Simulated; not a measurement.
# NH3 on Nb(110), ontop start, 2x2 cell: photoemission fingerprints, part 3 of 4

What would XPS and UPS show for NH3 on Nb(110), ontop start, 2x2 cell?

DFT, PBE, plane-wave PAW, default files, scalar-relativistic.

So far, work function, upper face (eV): step 2 (the clean face) 4.48; step 3 (relaxing the atoms) 2.54.

## 4. Bands by layer (continued)

A(k,E), top over k along the path and E. Zero: Fermi level.

Ten even steps from '_' (0.01 eV⁻¹) to '@' (1.08 eV⁻¹), each cell a mean:
```
**--::++--++##%%%%##++==****::--====****%%%%==----::..--++**
::--::====----++@@**----..----::====----==**========--==++::
..--::::++====++%%**++::....==..--++====++==::::++%%%%++==..
----==--++****%%@@%%++::::----==--++****##++--==%%++**##==--
::--**##******##%%==::::::::==####******##@@**##++==++**--::
..::**@@%%@@@@%%##--::::::..--##@@%%@@@@%%%%%%##--==**++::..
::==++++**++++++====--::::--==++++**++++++++****++**##++==--
**++==--======--..--::..--**++----======----##%%**======++**
::::::............----....::::::............--==========--::
------::..______::==++--::------::..______::----====----==--
++++====::..__..----==**++++++====::____..==::::::....::--++
::::::::--::..----..--====::::::::==....--::..__________::::
......::::====--......::--......::::====--::______________..
______..::::::::..______________..::::::::__________________
________..::--..__________________..::--..__________________
________..........________________........__________________
....::------------::::......::::------------::::::::::::....
..........::::::....................::::......__________....
____________________________________________________________
____________________________________________________________
____________________________________________________________
____________________________________________________________
```
Columns: k along the path (Å⁻¹) from 0 to 5.89 (not evenly spaced); rows upwards: E (eV) from -7.7 to 1.71.

A(k,E), middle over k along the path and E. Zero: Fermi level.

Ten even steps from '_' (0.01 eV⁻¹) to '@' (2.01 eV⁻¹), each cell a mean:
```
::..__::..::--==**==--::--::........----====::::::....::::::
....__..------====--..........__::----------::..::::..::::..
..::....==++****++==::..__..::__..++++****::......::::::....
==----::==##%%@@##==::....==::::::==%%%%%%==::----....::--==
::--==****++==++%%--..::::::--++****====**@@++----::::====::
..::++##++----==++==::::::..::**##++------****==--====++::..
::==**++--::::--==--++==::--==**++--::::--++++==--++**++==::
%%%%**====----::..--::--==%%%%++==------::::++**********##%%
--::::........____--::..::--::::........__..==++##@@@@**==--
::::--::..______..++++--::::::--::________::++##%%@@@@++--::
--------::____..--++**++----------..____..====##**==::++==--
++++==::--::..----::**%%**++++--::--....--::--::....__::++++
==--==::::--==--..--::==**==----::::====::::::__________::==
______--....::..::____....____..::....::::..________________
______..::..::....______________::........::________________
________......::..________________::....::__________________
________..::::..__________________..::::..__________________
__________..::______________________....____________________
____________________________________________________________
____________________________________________________________
____________________________________________________________
____________________________________________________________
```
Columns: k along the path (Å⁻¹) from 0 to 5.89 (not evenly spaced); rows upwards: E (eV) from -7.7 to 1.71.

A(k,E), bottom over k along the path and E. Zero: Fermi level.

Ten even steps from '0' (0.01 eV⁻¹) to '9' (2.65 eV⁻¹), each cell a mean:
```
320312456643431131335544311333
121232246522112022222532222331
121144447631013114345311355321
323246689641132324667323523433
134666689322223566668955333431
125976666322212697666775246521
236654333332124664344565456442
775333321311377433332257665567
322111100331132111110134677533
233210001454323320000234555443
543320013456544331001334321334
333232133245534323113221000133
222223431113422222442210000012
000122221000000112122100000000
000012211000000011221100000000
000011110000000001111000000000
000001110000000000110000000000
000000000000000000000000000000
000000000000000000000000000000
000000000000000000000000000000
000000000000000000000000000000
000000000000000000000000000000
```
Columns: k along the path (Å⁻¹) from 0 to 5.89 (not evenly spaced); rows upwards: E (eV) from -7.7 to 1.71.

Peaks of A(k,E) at the labelled points: for each region the eleven nearest the zero at most, each over 6 % of that point's highest, less those above the energy where the solved bands run out; weight and spread sum the levels within three half widths or 0.3 eV, so near peaks share levels. Peaks of the spectral function, the first 40 of 136 rows:

| point | weight on | E (eV) | A (1/eV) | weight near the peak | rms spread of levels (eV) |
| --- | --- | --- | --- | --- | --- |
| (½,0) | total | -3.42 | 3.428 | 2.009 | 0.044 |
| (½,0) | total | -2.68 | 3.572 | 1.998 | 0.033 |
| (½,0) | total | -1.52 | 5.392 | 3.95 | 0.094 |
| (½,0) | total | 0.18 | 2.962 | 1.967 | 0.115 |
| (½,0) | total | 1.64 | 3.076 | 1.991 | 0.091 |
| (½,0) | top | -5.66 | 0.19 | 0.208 | 0.19 |
| (½,0) | top | -5.32 | 0.242 | 0.208 | 0.19 |
| (½,0) | top | -4.5 | 0.082 | 0.025 | 0 |
| (½,0) | top | -3.42 | 0.366 | 0.195 | 0.097 |
| (½,0) | top | -2.68 | 0.852 | 0.508 | 0.038 |
| (½,0) | top | -1.44 | 0.941 | 0.625 | 0.077 |
| (½,0) | top | -0.58 | 0.19 | 0.063 | 0.158 |
| (½,0) | top | 0.18 | 0.557 | 0.366 | 0.138 |
| (½,0) | top | 1.62 | 0.917 | 0.626 | 0.108 |
| (½,0) | middle | -3.44 | 1.726 | 1.055 | 0.034 |
| (½,0) | middle | -2.68 | 0.899 | 0.448 | 0.033 |
| (½,0) | middle | -1.54 | 2.08 | 1.544 | 0.097 |
| (½,0) | middle | 0.18 | 1.142 | 0.791 | 0.12 |
| (½,0) | middle | 1.64 | 0.745 | 0.468 | 0.098 |
| (½,0) | bottom | -3.42 | 1.337 | 0.758 | 0.034 |
| (½,0) | bottom | -2.68 | 1.818 | 1.04 | 0.029 |
| (½,0) | bottom | -1.54 | 2.491 | 1.78 | 0.088 |
| (½,0) | bottom | 0.18 | 1.262 | 0.809 | 0.096 |
| (½,0) | bottom | 1.64 | 1.414 | 0.895 | 0.072 |
| Γ | total | -5.68 | 1.5 | 1.37 | 0.192 |
| Γ | total | -5.32 | 1.417 | 1.37 | 0.192 |
| Γ | total | -4.5 | 1.797 | 0.924 | 0 |
| Γ | total | -3.72 | 3.184 | 1.996 | 0.057 |
| Γ | total | -1.58 | 2.303 | 2.067 | 0.186 |
| Γ | total | -1.24 | 2.471 | 2.072 | 0.19 |
| Γ | total | -0.52 | 4.191 | 3.618 | 0.259 |
| Γ | total | 0.18 | 4.294 | 5.006 | 0.332 |
| Γ | total | 0.54 | 3.969 | 4.041 | 0.211 |
| Γ | total | 1.52 | 2.943 | 2.631 | 0.22 |
| Γ | top | -5.68 | 0.454 | 0.39 | 0.188 |
| Γ | top | -5.34 | 0.365 | 0.39 | 0.188 |
| Γ | top | -4.5 | 0.436 | 0.225 | 0 |
| Γ | top | -3.76 | 0.66 | 0.402 | 0.073 |
| Γ | top | -1.24 | 0.649 | 0.497 | 0.19 |
| Γ | top | -0.56 | 1.374 | 0.857 | 0.083 |

The DOS has structure finer than the step of the table below, so its rows give means over 1 eV, whole bins alone (the curve runs from -30.0 to 1.43 eV). Peaks (eV: height): total -9.4: 14.1, -2.6: 23.4, -1.4: 31.2, -0.4: 27.7; Nb 4d -2.6: 19.3, -1.4: 30.0; Nb 5s -3.4: 4.89, -0.5: 2.84; N 2p -9.4: 9.29, -5.5: 4.60; Nb 5p* -9.4: 0.267, -2.4: 0.464, 0.1: 1.23, 1.1: 1.46.

* holds the states left over by the projection beside any projected weight of its own. The DOS by E, zero at the Fermi level; means over each step; 7 of 8 lines; values in states/eV/cell:

| E (eV) | total | Nb 4d | Nb 5s | N 2p | Nb 5p* | H 1s | N 2s |
| --- | --- | --- | --- | --- | --- | --- | --- |
| -29 | 0.0527 | 1.3e-4 | 4.9e-5 | 0 | 0 | 0 | 0 |
| -28 | 0 | 0 | 0 | 0 | 0 | 0 | 0 |
| -27 | 0 | 0 | 0 | 0 | 0 | 0 | 0 |
| -26 | 0 | 0 | 0 | 0 | 0 | 0 | 0 |
| -25 | 0 | 0 | 0 | 0 | 0 | 0 | 0 |
| -24 | 0 | 0 | 0 | 0 | 0 | 0 | 0 |
| -23 | 0 | 0 | 0 | 0 | 0 | 0 | 0 |
| -22 | 0 | 0 | 0 | 0 | 0 | 0 | 0 |
| -21 | 0 | 0 | 0 | 0 | 0 | 0 | 0 |
| -20 | 0.00195 | 0 | 1.4e-5 | 3.2e-5 | 4.5e-6 | 6.5e-4 | 0.00120 |
| -19 | 2.00 | 0.0213 | 0.0148 | 0.0331 | 0.00459 | 0.668 | 1.23 |
| -18 | 0 | 0 | 0 | 0 | 0 | 0 | 0 |
| -17 | 0 | 0 | 0 | 0 | 0 | 0 | 0 |
| -16 | 0 | 0 | 0 | 0 | 0 | 0 | 0 |
| -15 | 0 | 0 | 0 | 0 | 0 | 0 | 0 |
| -14 | 0 | 0 | 0 | 0 | 0 | 0 | 0 |
| -13 | 0 | 0 | 0 | 0 | 0 | 0 | 0 |
| -12 | 0 | 0 | 0 | 0 | 0 | 0 | 0 |
| -11 | 0 | 0 | 0 | 0 | 0 | 0 | 0 |
| -10 | 0.463 | 0.00386 | 3.7e-4 | 0.305 | 0.00884 | 0.145 | 0 |
| -9 | 3.54 | 0.0296 | 0.00262 | 2.33 | 0.0670 | 1.11 | 6.1e-6 |
| -8 | 0 | 0 | 0 | 0 | 0 | 0 | 0 |
| -7 | 0 | 0 | 0 | 0 | 0 | 0 | 0 |
| -6 | 0.889 | 0.0613 | 0.210 | 0.570 | 0.00770 | 0.0166 | 0.0238 |
| -5 | 2.16 | 0.133 | 0.983 | 0.940 | 0.0357 | 0.0267 | 0.0435 |
| -4 | 3.39 | 0.969 | 2.27 | 0.0424 | 0.0987 | 0.00205 | 0.00714 |
| -3 | 17.9 | 13.6 | 3.93 | 0.0332 | 0.324 | 0.00409 | 0.00791 |
| -2 | 18.2 | 16.6 | 1.29 | 0.0169 | 0.349 | 0.00550 | 0.00316 |
| -1 | 26.5 | 24.5 | 1.30 | 0.0260 | 0.582 | 0.0387 | 0.0236 |
| 0 | 22.1 | 18.6 | 2.34 | 0.0284 | 1.01 | 0.0618 | 0.0436 |

Simulated valence spectra by photon energy, shown to 13 eV, since a deeper line would dwarf them at some energies; the 100 % can be that line's tail at the edge; this run's widths, added to any smearing of the DOS itself: Gaussian 0.3 eV, Lorentzian 0.05 eV plus 0.05 an eV of depth. Intensity against binding energy, zero at the Fermi level; values in % of the maximum within 13 eV:

| binding energy (eV) | 21.2 eV | 40.8 eV | 400 eV | 1486.7 eV | 5414.7 eV |
| --- | --- | --- | --- | --- | --- |
| -1.0 | 0.992 | 1.13 | 1.01 | 1.07 | 1.38 |
| -0.5 | 2.12 | 2.31 | 2.15 | 2.22 | 2.65 |
| 0.0 | 42.3 | 44.7 | 42.7 | 43.0 | 48.1 |
| 0.5 | 85.8 | 88.7 | 86.8 | 88.2 | 98.5 |
| 1.0 | 89.5 | 92.6 | 89.7 | 89.5 | 90.8 |
| 1.5 | 93.1 | 93.1 | 93.0 | 92.8 | 90.7 |
| 2.0 | 53.8 | 54.9 | 54.1 | 54.4 | 58.2 |
| 2.5 | 66.6 | 67.9 | 67.6 | 69.2 | 83.0 |
| 3.0 | 47.9 | 48.5 | 49.2 | 51.5 | 70.4 |
| 3.5 | 24.2 | 25.4 | 25.5 | 27.8 | 47.2 |
| 4.0 | 5.28 | 7.39 | 5.93 | 7.47 | 20.6 |
| 4.5 | 2.78 | 6.29 | 2.84 | 3.79 | 12.7 |
| 5.0 | 4.44 | 16.7 | 2.66 | 2.73 | 8.67 |
| 5.5 | 11.5 | 49.6 | 4.94 | 3.34 | 7.89 |
| 6.0 | 2.68 | 10.6 | 1.35 | 1.13 | 2.62 |
| 6.5 | 0.972 | 3.28 | 0.599 | 0.605 | 1.31 |
| 7.0 | 0.731 | 2.38 | 0.446 | 0.474 | 1.02 |
| 7.5 | 0.772 | 2.65 | 0.400 | 0.415 | 0.906 |
| 8.0 | 1.11 | 4.09 | 0.433 | 0.394 | 0.854 |
| 8.5 | 2.42 | 9.47 | 0.669 | 0.429 | 0.859 |
| 9.0 | 10.0 | 40.3 | 2.15 | 0.751 | 1.06 |
| 9.5 | 16.1 | 65.0 | 3.33 | 1.01 | 1.23 |
| 10.0 | 3.92 | 15.7 | 0.931 | 0.468 | 0.895 |
| 10.5 | 1.31 | 5.15 | 0.416 | 0.352 | 0.838 |
| 11.0 | 0.669 | 2.59 | 0.289 | 0.327 | 0.843 |
| 11.5 | - | 1.60 | 0.241 | 0.321 | 0.865 |
| 12.0 | - | 1.12 | 0.219 | 0.324 | 0.896 |
| 12.5 | - | 0.849 | 0.210 | 0.332 | 0.935 |

Maxima picked by a test of local sharpness, so broad peaks and shoulders can be missing; peaks within 0.45 eV of a curve's cut are left out. Valence peaks, by row:

| photon energy (eV) | binding energy (eV) | height (% of the maximum within 13 eV) | main shell | its share (%) |
| --- | --- | --- | --- | --- |
| 21.2 | 9.35 | 18.57 | N 2p | 75.46 |
| 21.2 | 5.45 | 11.91 | N 2p | 83.65 |
| 21.2 | 2.5 | 66.83 | Nb 4d | 99.51 |
| 21.2 | 1.35 | 100 | Nb 4d | 99.73 |
| 21.2 | 0.4 | 86.86 | Nb 4d | 99.37 |
| 40.8 | 19.15 | 10.73 | N 2s | 70.82 |
| 40.8 | 9.35 | 74.78 | N 2p | 89.8 |
| 40.8 | 5.45 | 51.27 | N 2p | 93.1 |
| 40.8 | 2.5 | 68.18 | Nb 4d | 97.78 |
| 40.8 | 1.35 | 100 | Nb 4d | 98.9 |
| 40.8 | 0.35 | 89.98 | Nb 4d | 97.59 |
| 400 | 19.15 | 6.205 | N 2s | 93.53 |
| 400 | 5.45 | 5.112 | N 2p | 45.46 |
| 400 | 2.5 | 67.85 | Nb 4d | 97.69 |
| 400 | 1.35 | 100 | Nb 4d | 99.45 |
| 400 | 0.4 | 87.82 | Nb 4d | 97.96 |
| 1487 | 19.15 | 4.542 | N 2s | 83.46 |
| 1487 | 2.5 | 69.43 | Nb 4d | 94.29 |
| 1487 | 1.35 | 100 | Nb 4d | 98.75 |
| 1487 | 0.4 | 89.18 | Nb 4d | 95.66 |
| 5415 | 19.15 | 7.798 | N 2s | 70.49 |
| 5415 | 2.55 | 83.8 | Nb 4d | 71.66 |
| 5415 | 1.35 | 98.01 | Nb 4d | 93.38 |
| 5415 | 0.4 | 100 | Nb 4d | 79.15 |

The planar mean, electrostatic potential oscillates, so the rows of the table below give means over windows of 1 Å about each position, cut where the curve ends. Its maxima inside the range that stand out by 2 % of the span (Å: eV): 1.5: 4.54, 8.7: -1.09, 11.0: -1.11, 13.4: -1.87, 16.2: 2.68. Its minima: 7.5: -21.7, 9.8: -21.5, 12.1: -21.4, 14.5: -21.3, 17.2: -1.70.

From the Fermi level. Table of planar mean, electrostatic potential by z; means over each step:

z (Å), planar mean, electrostatic potential (eV) and a bar from the least value:
```
        0        3.6 #############################
        1        4.2 ##############################
        2        4.5 ##############################
        3        4.5 ##############################
        4        4.5 ##############################
        5        4.3 ##############################
        6        2.0 ###########################
        7      -12.7 #######
        8      -12.5 #######
        9       -6.1 ###############
       10      -17.6 
       11       -3.5 ###################
       12      -17.3 
       13       -6.9 ###############
       14      -13.4 ######
       15      -11.6 ########
       16        1.7 ##########################
       17       -0.4 #######################
       18        1.7 ##########################
       19        2.5 ###########################
       20        2.5 ###########################
       21        2.5 ###########################
       22        2.5 ###########################
       23        2.5 ###########################
       24        2.9 ############################
```

The intensity has structure finer than the step of the table below, so its rows give means over 1 eV, whole bins alone (the curve runs from -30.0 to 1.43 eV). Peaks (eV: height): N K -9.4: 99.5, -5.5: 67.9; N K, E along x -9.4: 149; N K, E along y -9.4: 149; N K, E along z -5.5: 201; Nb L-beta2 -1.2: 99.9.

Shapes are the site's partial DOS without matrix elements, which overweights lines from ligand s bands. The intensity by emission energy less the core level's binding energy, zero at the Fermi level; means over each step; values in % of the unpolarised maximum:

```csv
emission energy less the core level's binding energy (eV),N K,"N K, E along x","N K, E along y","N K, E along z",Nb L-beta2
-29,0.0428,0.0462,0.0462,0.0359,0.266
-28,0.0471,0.0512,0.0512,0.0388,0.239
-27,0.0527,0.0572,0.0571,0.0439,0.231
-26,0.0598,0.0643,0.0641,0.0509,0.237
-25,0.0687,0.0728,0.0726,0.0608,0.250
-24,0.0805,0.0830,0.0829,0.0757,0.269
-23,0.0974,0.0957,0.0955,0.101,0.293
-22,0.125,0.111,0.111,0.153,0.323
-21,0.188,0.131,0.131,0.300,0.361
-20,0.452,0.157,0.157,1.04,0.412
-19,0.853,0.192,0.191,2.18,0.466
-18,0.407,0.239,0.238,0.743,0.508
-17,0.301,0.306,0.305,0.292,0.563
-16,0.340,0.406,0.404,0.211,0.638
-15,0.443,0.564,0.562,0.202,0.736
-14,0.631,0.837,0.833,0.223,0.860
-13,1.00,1.37,1.37,0.268,1.02
-12,1.89,2.67,2.65,0.343,1.23
-11,5.17,7.57,7.48,0.468,1.53
-10,39.0,58.6,57.6,0.690,1.95
-9,64.0,95.0,95.8,1.14,2.55
-8,8.85,12.1,12.2,2.26,3.42
-7,4.62,3.42,3.44,7.00,4.96
-6,29.4,1.63,1.64,84.9,7.95
-5,35.8,0.962,0.965,105,14.4
-4,5.03,0.657,0.661,13.8,31.5
-3,2.56,0.539,0.562,6.58,63.2
-2,1.54,0.545,0.591,3.47,89.2
-1,1.60,0.773,0.733,3.30,96.6
0,1.04,0.481,0.426,2.16,63.9
```

Window up to 1.4 eV; the window's lower edge cuts through Nb 4p, whose entries are artefacts of the cut. Shell moments, by row:

```
element  shell  occupied states an atom  centre of occupied part (eV)  rms width of occupied part (eV)  centre up to the window's top (eV)  rms width up to the window's top (eV)
      H     1s                   0.6808                        -12.14                            5.166                              -11.22                                  5.995
      N     2s                     1.36                         -17.6                            4.706                              -16.69                                  6.083
      N     2p                    4.314                        -7.844                            2.315                              -7.782                                  2.419
     Nb     5s                   0.7087                        -2.862                            2.143                              -2.273                                   2.36
     Nb     4p                    1.165                        -29.88                           0.1021                              -29.88                                 0.1021
     Nb    5p*                   0.1222                         -1.91                            2.115                             -0.6363                                  2.075
     Nb     4d                    4.194                        -1.623                            1.472                               -1.11                                  1.634
```

Recipe: projected DOS times atomic cross section and asymmetry factor (unpolarised light, 60° from the beam), occupied states only, Fermi edge at 77 K, a Lorentzian width of 0.05 eV growing by 0.05 eV per eV of binding energy, and a resolution of 0.3 eV. Each atom is damped by exp[−depth/(λ cos θ)], θ = 45° from the normal, λ from the universal curve. Curves are cut 10 eV under the photon energy, above any shell that the free atom's threshold puts out of reach, or at the lower edge of the window: 11.2 eV at 21.2 eV, 30 eV at 40.8 eV, 30 eV at 400 eV, 30 eV at 1486.7 eV and 30 eV at 5414.7 eV. A star in tables and legends marks shells that hold the states left over by the projection (0.8 % of the filled ones), a stand-in for orbitals that the files don't project on. Matrix elements of the solid and inelastic losses aren't modelled, nor non-dipole terms, which matter above 3 keV.

How the area divides among the shells (%):

| shell | 21.2 eV | 40.8 eV | 400 eV | 1486.7 eV | 5414.7 eV |
| --- | --- | --- | --- | --- | --- |
| H 1s | 1.7 | 2.8 | 0.1 | 0.0 | 0.0 |
| N 2s | 0.0 | 3.3 | 3.2 | 1.6 | 1.2 |
| N 2p | 8.1 | 26.2 | 1.6 | 0.2 | 0.0 |
| Nb 5s | 0.1 | 0.3 | 1.5 | 3.2 | 9.6 |
| Nb 4p | 0.0 | 6.7 | 16.9 | 36.7 | 61.7 |
| Nb 4d | 90.1 | 60.7 | 76.5 | 58.1 | 27.1 |

The window's lower edge cuts through Nb 4p, so the shares at energies that reach it are artefacts of the cut.

Cross sections used, in Mb an electron:

```csv
shell,21.2 eV,40.8 eV,400 eV,1486.7 eV,5414.7 eV
H 1s,1.9,0.29,2.4e-4,3.0e-6,3.7e-8
N 2s,-,0.52,0.016,5.8e-4,1.4e-5
N 2p,3.1,1.3,0.0026,2.8e-5,1.8e-7
Nb 5s,0.024,0.027,0.0019,2.0e-4,1.6e-5
Nb 4p,-,0.81,0.024,0.0026,1.2e-4
Nb 4d,5.1,1.1,0.017,6.5e-4,8.3e-6
```

Measured cost of this study's runs, whether or not they are used above (PBE, cutoff 420 eV), all on 4 threads of Arm Neoverse V1, shared host:

| run | formula | atoms | k-mesh | runs | wall time |
| --- | --- | --- | --- | --- | --- |
| relaxation of atoms and DOS | Nb | 4 | 16×16×1 | 1 | 36 s |
| relaxation of atoms | Nb16H3N | 20 | 6×6×1 | 1 | 5.5 min |
| SCF, states at listed k-points and DOS | Nb16H3N | 20 | 8×8×1 | 1 | 6.4 min |
| SCF | Nb15MoH3N | 20 | 8×8×1 | 3 | 2.8 to 2.9 min each |

(Part 3 of 4 ends here.)

[Logs are printed without paths, hosts, clocks, repeated set-up lines and the standing remarks that a program may print on its own settings, such as how far it seeks lower states.]

[Hosts, paths, dates, database ids (printed as entryN), source tags and the programs' standing remarks are cut or masked in the printed files.]

[Maps of the electrostatic potential energy from the program leave out the sawtooth potential of an applied field or a dipole correction, so their vacuum need not be flat; work functions include it.]
